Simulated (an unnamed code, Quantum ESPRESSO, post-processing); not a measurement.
# Zn(0001), 4 layers: capacitance across a vacuum gap, part 3 of 6

Wanted: the capacitance of Zn(0001), 4 layers by the effective screening medium.

Quantum ESPRESSO 7.5; plane-wave DFT, PBEsol, GBRV ultrasoft pseudopotentials; geometry by the unnamed code with PAW datasets.

So far. Step 3 (Ground state: charge -0.0184 e): Gauss's law asks for a slope of 180.95 q/A = -0.543 eV/Å in the gap; the run gives -0.540. Step 4 (Self-consistent run: charge -0.0092 e): The electrode's potential over the Fermi level goes from 2.087 to 3.013 eV, the far face's from 3.955 to 3.965 eV.

## (5) SCF with pw.x

Input file q2.in:

```
&control
  prefix = 'q2'
  outdir = './out'
  pseudo_dir = './pseudo'
  calculation = 'scf'
  tprnfor = .true.
/
&system
  ibrav = 0
  nat = 4
  ntyp = 1
  ecutwfc = 40
  ecutrho = 200
  occupations = 'smearing'
  smearing = 'mv'
  degauss = 0.02
  assume_isolated = 'esm'
  esm_bc = 'bc3'
  tot_charge = 0.0
/
&electrons
  conv_thr = 1e-08
  mixing_beta = 0.4
  electron_maxstep = 120
  mixing_mode = 'local-TF'
  startingpot = 'file'
/
ATOMIC_SPECIES
  Zn  65.3800  zn_pbesol_v1.uspp.F.UPF
CELL_PARAMETERS angstrom
  2.66000000001928 0.00000000000000 0.00000000000000
  1.33000000000964 2.30362757408330 0.00000000000000
  0.00000000000000 0.00000000000000 22.40544000000000
ATOMIC_POSITIONS crystal
  Zn  0.666666666667 0.666666666667 -0.054085422213
  Zn  0.000000000000 0.000000000000 0.056087821487
  Zn  0.666666666667 0.666666666667 0.166305274629
  Zn  -0.000000000000 0.000000000000 0.277245511906
K_POINTS automatic
  12 12 1 0 0 0
```

Launch:

```sh
> cp -r out/q1.save out/q2.save
> OMP_NUM_THREADS=1 mpirun -n 4 pw.x -nk 4 -in q2.in > q2.out
```

The program printed:

```text
[banner, memory and clock lines left out]
Program PWSCF v.7.5 starts
[...]
Message from routine setup:
[...]
number of electrons       =        80.00
     number of Kohn-Sham states=           48
     kinetic-energy cutoff     =      40.0000  Ry
     charge density cutoff     =     200.0000  Ry
[...]
number of k points=    19  Marzari-Vanderbilt smearing, width (Ry)=  0.0200
[...]
Dense  grid:    44267 G-vectors     FFT dimensions: (  24,  24, 192)
[...]
The initial density is read from file :
[...]
negative rho (up, down):  4.287E-04 0.000E+00
     Starting wfcs are   52 randomized atomic wfcs
[...]
negative rho (up, down):  3.852E-04 0.000E+00
[...]
estimated scf accuracy    <       0.11867198 Ry
[...]
negative rho (up, down):  4.556E-04 0.000E+00
[...]
estimated scf accuracy    <       0.05649001 Ry
[...]
negative rho (up, down):  2.593E-04 0.000E+00
[...]
estimated scf accuracy    <       0.00048500 Ry
[...]
negative rho (up, down):  1.309E-04 0.000E+00
[...]
estimated scf accuracy    <       0.00081785 Ry
[...]
negative rho (up, down):  7.971E-05 0.000E+00
[...]
estimated scf accuracy    <       0.00023020 Ry
[...]
negative rho (up, down):  8.943E-05 0.000E+00
[...]
estimated scf accuracy    <       0.00011350 Ry
[...]
negative rho (up, down):  1.206E-04 0.000E+00
[...]
estimated scf accuracy    <       0.00004134 Ry
[...]
negative rho (up, down):  1.506E-04 0.000E+00
[...]
estimated scf accuracy    <       0.00000822 Ry
[...]
negative rho (up, down):  2.803E-04 0.000E+00
[...]
estimated scf accuracy    <       0.00000466 Ry
[...]
negative rho (up, down):  3.002E-04 0.000E+00
[...]
estimated scf accuracy    <       0.00000227 Ry
[...]
negative rho (up, down):  4.030E-04 0.000E+00
[...]
estimated scf accuracy    <       0.00000183 Ry
[...]
negative rho (up, down):  4.427E-04 0.000E+00
[...]
estimated scf accuracy    <       0.00000016 Ry
[...]
negative rho (up, down):  4.325E-04 0.000E+00
[...]
estimated scf accuracy    <       0.00000005 Ry
[...]
negative rho (up, down):  4.402E-04 0.000E+00
[...]
estimated scf accuracy    <       0.00000001 Ry
[...]
negative rho (up, down):  4.408E-04 0.000E+00
[...]
the Fermi energy is    -3.9572 ev
!    total energy              =   -1844.93221516 Ry
     estimated scf accuracy    <          7.8E-09 Ry
     smearing contrib. (-TS)   =      -0.00134332 Ry
     internal energy E=F+TS    =   -1844.93087185 Ry
[...]
one-electron contribution = -100093.46482266 Ry
     hartree contribution      =   50023.87051300 Ry
     xc contribution           =    -166.75791036 Ry
     ewald contribution        =   48391.42134817 Ry
     convergence has been achieved in  15 iterations
[...]
Total force =     0.007695     Total SCF correction =     0.000949
[...]
```

Numbers from this step:

| Property | Result |
| --- | --- |
| Fermi energy | -3.957 eV |
| vacuum line at the lower end of the cell, over the Fermi level | 3.967 eV |
| slope of the potential above | 0.001426 eV/Å |
| vacuum line at the upper end of the cell, over the Fermi level | 3.958 eV |

The run needed 15 iterations to bring the estimated error under 1e-08 Ry.

The electrode's potential over the Fermi level goes from 3.013 to 3.958 eV, the far face's from 3.965 to 3.967 eV.

## (6) SCF with pw.x: charge 0.0092 e

q3.in is the input of step 5 with these lines changed:

```diff
@@ -1,3 +1,3 @@
 &control
-  prefix = 'q2'
+  prefix = 'q3'
   outdir = './out'
@@ -18,3 +18,3 @@
   esm_bc = 'bc3'
-  tot_charge = 0.0
+  tot_charge = 0.0092
 /
```

Launch:

```sh
> cp -r out/q2.save out/q3.save
> OMP_NUM_THREADS=1 mpirun -n 4 pw.x -nk 4 -in q3.in > q3.out
```

The program printed:

```text
[banner, memory and clock lines left out]
Program PWSCF v.7.5 starts
[...]
Message from routine setup:
[...]
number of electrons       =        79.99
     number of Kohn-Sham states=           48
     kinetic-energy cutoff     =      40.0000  Ry
     charge density cutoff     =     200.0000  Ry
[...]
number of k points=    19  Marzari-Vanderbilt smearing, width (Ry)=  0.0200
[...]
Dense  grid:    44267 G-vectors     FFT dimensions: (  24,  24, 192)
[...]
The initial density is read from file :
[...]
negative rho (up, down):  4.407E-04 0.000E+00
     Starting wfcs are   52 randomized atomic wfcs
[...]
negative rho (up, down):  3.812E-04 0.000E+00
[...]
estimated scf accuracy    <       0.11855954 Ry
[...]
negative rho (up, down):  4.221E-04 0.000E+00
[...]
estimated scf accuracy    <       0.05650770 Ry
[...]
negative rho (up, down):  2.381E-04 0.000E+00
[...]
estimated scf accuracy    <       0.00048598 Ry
[...]
negative rho (up, down):  1.256E-04 0.000E+00
[...]
estimated scf accuracy    <       0.00079266 Ry
[...]
negative rho (up, down):  7.725E-05 0.000E+00
[...]
estimated scf accuracy    <       0.00023382 Ry
[...]
negative rho (up, down):  9.450E-05 0.000E+00
[...]
estimated scf accuracy    <       0.00010279 Ry
[...]
negative rho (up, down):  1.242E-04 0.000E+00
[...]
estimated scf accuracy    <       0.00002783 Ry
[...]
negative rho (up, down):  1.494E-04 0.000E+00
[...]
estimated scf accuracy    <       0.00000811 Ry
[...]
negative rho (up, down):  2.564E-04 0.000E+00
[...]
estimated scf accuracy    <       0.00000472 Ry
[...]
negative rho (up, down):  3.463E-04 0.000E+00
[...]
estimated scf accuracy    <       0.00000337 Ry
[...]
negative rho (up, down):  4.223E-04 0.000E+00
[...]
estimated scf accuracy    <       0.00000343 Ry
[...]
negative rho (up, down):  4.473E-04 0.000E+00
[...]
estimated scf accuracy    <       0.00000024 Ry
[...]
negative rho (up, down):  4.390E-04 0.000E+00
[...]
estimated scf accuracy    <       0.00000003 Ry
[...]
negative rho (up, down):  4.414E-04 0.000E+00
[...]
estimated scf accuracy    <       0.00000002 Ry
[...]
negative rho (up, down):  4.510E-04 0.000E+00
[...]
the Fermi energy is    -4.9170 ev
!    total energy              =   -1844.92889372 Ry
     estimated scf accuracy    <          9.8E-09 Ry
     smearing contrib. (-TS)   =      -0.00129177 Ry
     internal energy E=F+TS    =   -1844.92760195 Ry
[...]
one-electron contribution = -100087.87422913 Ry
     hartree contribution      =   50018.27955642 Ry
     xc contribution           =    -166.75427741 Ry
     ewald contribution        =   48391.42134817 Ry
     convergence has been achieved in  15 iterations
[...]
Total force =     0.007934     Total SCF correction =     0.001506
[...]
```

This step gave:

* Fermi energy: -4.917 eV
* vacuum line at the lower end of the cell, over the Fermi level: 3.987 eV
* slope of the potential above: 0.2726 eV/Å
* vacuum line at the upper end of the cell, over the Fermi level: 4.917 eV

The electrode's potential over the Fermi level goes from 3.958 to 4.917 eV, the far face's from 3.967 to 3.987 eV.

## (7) Ground state: charge 0.0184 e

q4.in is the input of step 6 with these lines changed:

```diff
@@ -1,3 +1,3 @@
 &control
-  prefix = 'q3'
+  prefix = 'q4'
   outdir = './out'
@@ -18,3 +18,3 @@
   esm_bc = 'bc3'
-  tot_charge = 0.0092
+  tot_charge = 0.0184
 /
```

Launch:

```sh
> cp -r out/q3.save out/q4.save
> OMP_NUM_THREADS=1 mpirun -n 4 pw.x -nk 4 -in q4.in > q4.out
```

The program printed:

```text
[banner, memory and clock lines left out]
Program PWSCF v.7.5 starts
[...]
Message from routine setup:
[...]
number of electrons       =        79.98
     number of Kohn-Sham states=           48
     kinetic-energy cutoff     =      40.0000  Ry
     charge density cutoff     =     200.0000  Ry
[...]
number of k points=    19  Marzari-Vanderbilt smearing, width (Ry)=  0.0200
[...]
Dense  grid:    44267 G-vectors     FFT dimensions: (  24,  24, 192)
[...]
The initial density is read from file :
[...]
negative rho (up, down):  4.509E-04 0.000E+00
     Starting wfcs are   52 randomized atomic wfcs
[...]
negative rho (up, down):  3.819E-04 0.000E+00
[...]
estimated scf accuracy    <       0.11529795 Ry
[...]
negative rho (up, down):  4.312E-04 0.000E+00
[...]
estimated scf accuracy    <       0.05521326 Ry
[...]
negative rho (up, down):  2.502E-04 0.000E+00
[...]
estimated scf accuracy    <       0.00046872 Ry
[...]
negative rho (up, down):  1.380E-04 0.000E+00
[...]
estimated scf accuracy    <       0.00083018 Ry
[...]
negative rho (up, down):  8.039E-05 0.000E+00
[...]
estimated scf accuracy    <       0.00021048 Ry
[...]
negative rho (up, down):  1.063E-04 0.000E+00
[...]
estimated scf accuracy    <       0.00009416 Ry
[...]
negative rho (up, down):  1.350E-04 0.000E+00
[...]
estimated scf accuracy    <       0.00001972 Ry
[...]
negative rho (up, down):  1.516E-04 0.000E+00
[...]
estimated scf accuracy    <       0.00000804 Ry
[...]
negative rho (up, down):  2.733E-04 0.000E+00
[...]
estimated scf accuracy    <       0.00000458 Ry
[...]
negative rho (up, down):  3.354E-04 0.000E+00
[...]
estimated scf accuracy    <       0.00000255 Ry
[...]
negative rho (up, down):  4.295E-04 0.000E+00
[...]
estimated scf accuracy    <       0.00000560 Ry
[...]
negative rho (up, down):  4.607E-04 0.000E+00
[...]
estimated scf accuracy    <       0.00000015 Ry
[...]
negative rho (up, down):  4.507E-04 0.000E+00
[...]
estimated scf accuracy    <       0.00000009 Ry
[...]
negative rho (up, down):  4.494E-04 0.000E+00
[...]
estimated scf accuracy    <       0.00000002 Ry
[...]
negative rho (up, down):  4.565E-04 0.000E+00
[...]
estimated scf accuracy    <       0.00000003 Ry
[...]
negative rho (up, down):  4.596E-04 0.000E+00
[...]
the Fermi energy is    -5.8898 ev
!    total energy              =   -1844.92502603 Ry
     estimated scf accuracy    <          2.4E-09 Ry
     smearing contrib. (-TS)   =      -0.00124220 Ry
     internal energy E=F+TS    =   -1844.92378383 Ry
[...]
one-electron contribution = -100082.16134968 Ry
     hartree contribution      =   50012.56668155 Ry
     xc contribution           =    -166.75046387 Ry
     ewald contribution        =   48391.42134817 Ry
     convergence has been achieved in  16 iterations
[...]
Total force =     0.007563     Total SCF correction =     0.000509
[...]
```

Read from the output:

```
Fermi energy                                                   : -5.890 eV
vacuum line at the lower end of the cell, over the Fermi level : 3.988 eV
slope of the potential above                                   : 0.5439 eV/Å
vacuum line at the upper end of the cell, over the Fermi level : 5.889 eV
```

The electrode's potential over the Fermi level goes from 4.917 to 5.889 eV, the far face's from 3.987 to 3.988 eV.

## (8) SCF with pw.x: charge 0.0368 e

q5.in is the input of step 7 with these lines changed:

```diff
@@ -1,3 +1,3 @@
 &control
-  prefix = 'q4'
+  prefix = 'q5'
   outdir = './out'
@@ -18,3 +18,3 @@
   esm_bc = 'bc3'
-  tot_charge = 0.0184
+  tot_charge = 0.0368
 /
```

Launch:

```sh
> cp -r out/q4.save out/q5.save
> OMP_NUM_THREADS=1 mpirun -n 4 pw.x -nk 4 -in q5.in > q5.out
```

The program printed:

```text
[banner, memory and clock lines left out]
Program PWSCF v.7.5 starts
[...]
Message from routine setup:
[...]
number of electrons       =        79.96
     number of Kohn-Sham states=           48
     kinetic-energy cutoff     =      40.0000  Ry
     charge density cutoff     =     200.0000  Ry
[...]
number of k points=    19  Marzari-Vanderbilt smearing, width (Ry)=  0.0200
[...]
Dense  grid:    44267 G-vectors     FFT dimensions: (  24,  24, 192)
[...]
The initial density is read from file :
[...]
negative rho (up, down):  4.595E-04 0.000E+00
     Starting wfcs are   52 randomized atomic wfcs
[...]
negative rho (up, down):  4.816E-04 0.000E+00
[...]
estimated scf accuracy    <       0.54658595 Ry
[...]
negative rho (up, down):  9.540E-04 0.000E+00
[...]
estimated scf accuracy    <       0.23383837 Ry
[...]
negative rho (up, down):  5.939E-04 0.000E+00
[...]
estimated scf accuracy    <       0.00404706 Ry
[...]
negative rho (up, down):  2.332E-04 0.000E+00
[...]
estimated scf accuracy    <       0.00360651 Ry
[...]
negative rho (up, down):  3.285E-05 0.000E+00
[...]
estimated scf accuracy    <       0.00169655 Ry
[...]
negative rho (up, down):  1.012E-05 0.000E+00
[...]
estimated scf accuracy    <       0.00200066 Ry
[...]
negative rho (up, down):  4.380E-05 0.000E+00
[...]
estimated scf accuracy    <       0.00049287 Ry
[...]
negative rho (up, down):  2.331E-05 0.000E+00
[...]
estimated scf accuracy    <       0.00022758 Ry
[...]
negative rho (up, down):  5.114E-05 0.000E+00
[...]
estimated scf accuracy    <       0.00003460 Ry
[...]
negative rho (up, down):  1.733E-04 0.000E+00
[...]
estimated scf accuracy    <       0.00001763 Ry
[...]
negative rho (up, down):  3.241E-04 0.000E+00
[...]
estimated scf accuracy    <       0.00000721 Ry
[...]
negative rho (up, down):  3.730E-04 0.000E+00
[...]
estimated scf accuracy    <       0.00000539 Ry
[...]
negative rho (up, down):  4.620E-04 0.000E+00
[...]
estimated scf accuracy    <       0.00000242 Ry
[...]
negative rho (up, down):  4.621E-04 0.000E+00
[...]
estimated scf accuracy    <       0.00000029 Ry
[...]
negative rho (up, down):  4.639E-04 0.000E+00
[...]
estimated scf accuracy    <       0.00000006 Ry
[...]
negative rho (up, down):  4.708E-04 0.000E+00
[...]
estimated scf accuracy    <       0.00000010 Ry
[...]
negative rho (up, down):  4.723E-04 0.000E+00
[...]
estimated scf accuracy    <       0.00000002 Ry
[...]
negative rho (up, down):  4.748E-04 0.000E+00
[...]
the Fermi energy is    -7.8692 ev
!    total energy              =   -1844.91548219 Ry
     estimated scf accuracy    <          6.6E-09 Ry
     smearing contrib. (-TS)   =      -0.00114930 Ry
     internal energy E=F+TS    =   -1844.91433289 Ry
[...]
one-electron contribution = -100070.61691999 Ry
     hartree contribution      =   50001.02390857 Ry
     xc contribution           =    -166.74266964 Ry
     ewald contribution        =   48391.42134817 Ry
     convergence has been achieved in  18 iterations
[...]
Total force =     0.006651     Total SCF correction =     0.001243
[...]
```

Read from the output:

```
Fermi energy                                                   : -7.869 eV
vacuum line at the lower end of the cell, over the Fermi level : 4.015 eV
slope of the potential above                                   : 1.087 eV/Å
vacuum line at the upper end of the cell, over the Fermi level : 7.868 eV
```

The electrode's potential over the Fermi level goes from 5.889 to 7.868 eV, the far face's from 3.988 to 4.015 eV.

Gauss's law asks for a slope of 180.95 q/A = 1.087 eV/Å in the gap; the run gives 1.087.

Each curve counts from the Fermi level of its own run.

The potential energy (potential at -0.0184 e) oscillates, so the rows of the table below give means over windows of 2.57 Å about each position, cut where the curve ends. Its maxima inside the range that stand out by 2 % of the span (Å: eV): 0.0: 0.614, 2.5: 0.559, 5.0: 0.665, 8.4: 3.41. Its minima: -1.2: -15.2, 1.3: -15.5, 3.7: -15.5, 6.2: -15.3.

The runs together. The potential energy by z; means over each step:

```csv
z (Å),potential at -0.0184 e (eV),potential at -0.0092 e (eV),potential at 0 e (eV),potential at 0.0092 e (eV),potential at 0.0184 e (eV),potential at 0.0368 e (eV)
-9.91,3.95,3.96,3.97,3.99,3.99,4.01
-7.34,3.95,3.96,3.97,3.99,3.99,4.01
-4.77,3.93,3.95,3.95,3.97,3.97,4.00
-2.20,-3.25,-3.24,-3.24,-3.23,-3.23,-3.21
0.37,-6.85,-6.85,-6.85,-6.84,-6.85,-6.84
2.94,-6.82,-6.81,-6.81,-6.81,-6.81,-6.80
5.51,-6.54,-6.54,-6.53,-6.52,-6.51,-6.49
8.08,2.08,2.24,2.41,2.58,2.76,3.15
10.65,2.61,3.28,3.95,4.65,5.36,6.80
```

## (9) Potential against charge, and the capacitance

Numbers from this step:

- mean capacitance (straight-line fit): 2.495 μF/cm²
- effective gap ε₀/C: 3.549 Å

The electrode's potential less the Fermi level by charge of the slab:

```csv
charge of the slab (1e13 e/cm²),electrode's potential less the Fermi level (eV)
-3.00,2.09
-1.50,3.01
0.00,3.96
1.50,4.92
3.00,5.89
6.01,7.87
```

The differential capacitance by charge of the slab:

```csv
charge of the slab (1e13 e/cm²),differential capacitance (μF/cm²)
-2.25,2.60
-0.75,2.55
0.75,2.51
2.25,2.47
4.50,2.43
```

(Continued in part 4 of 6.)

[Logs are printed without paths, hosts, clocks, repeated set-up lines and the standing remarks that a program may print on its own settings, such as how far it seeks lower states.]

[Hosts, paths, dates, database ids (printed as entryN), source tags and the programs' standing remarks are cut or masked in the printed files.]

[Maps of the electrostatic potential energy from the unnamed code leave out the sawtooth potential of an applied field or a dipole correction, so their vacuum need not be flat; planar profiles and work functions include it.]
